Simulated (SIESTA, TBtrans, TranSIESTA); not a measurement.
## Li chain with one bond drawn out by 2.0 Å: current against bias, fitted and tested on a withheld row

System: Li chain with one bond drawn out by 2.0 Å, 10 Li in the cell. Cell as run: a = 9.000, b = 9.000, c = 31.500 Å, angles 90.0, 90.0, 90.0°, 10 atoms.

Method: PBE, numerical atomic orbitals (DZP), PseudoDojo norm-conserving files converted to PSML; open system by non-equilibrium Green functions (SIESTA 5.4.2, TranSIESTA 5.4.2 and TBtrans 5.4.2). The geometry stands as built, unrelaxed.

Current through one cell, both spins, from the zero-bias transmission.

Results; the value marked ? is withheld:

| bias (V) | current (μA) |
| --- | --- |
| 0 | 0.00 |
| 0.25 | 9.10 |
| 0.5 | 18.02 |
| 0.75 | 26.59 |
| 1 | ? |
| 1.25 | 42.44 |
| 1.5 | 50.08 |

**Question.** Choose a law, fit it, and give the withheld current (bias = 1 V).

**Law.** With a transmission fixed at zero bias and a window split evenly, the current is odd in the bias: the first term is the conductance and the next ones follow the change of the transmission across the window. In symbols, I = c1 V + c3 V³ + c5 V⁵, with current in μA.

**Fit.** Least squares on 5 rows gives c1 = 36.5989, c3 = -2.2869 and c5 = 0.38158.

| bias (V) | computed | fit | computed − fit |
| --- | --- | --- | --- |
| 0.25 | 9.10 | 9.114 | -0.014 |
| 0.5 | 18.02 | 18.026 | -0.006 |
| 0.75 | 26.59 | 26.575 | 0.015 |
| 1.25 | 42.44 | 42.447 | -0.007 |
| 1.5 | 50.08 | 50.078 | 0.002 |

In this fit the linear term is a conductance of 0.472 G₀ (G₀ = 77.48 μS).

**Prediction.** At bias = 1 V the law predicts 34.694 μA. The computed value is 34.69 μA, within one unit of its last digit of the prediction. The row lies between fitted rows, so this is an interpolation. The miss is of the size of the rounding of the printed values.

Wall times in the study that this comes from, which may hold more runs than are used here (TBtrans, transmission, PBE, Li, 10 atoms, k-mesh 1×1×2, basis DZP, transverse mesh 1×1): 6 runs, 0.63 to 0.65 s each, on 4 MPI ranks of Arm Neoverse V2, shared host.

Each time is that of one step. Some steps read the files of earlier runs, which need not all be listed here.

[Hosts, paths, dates, database ids (printed as entryN), source tags and the programs' standing remarks are cut or masked in the printed files.]
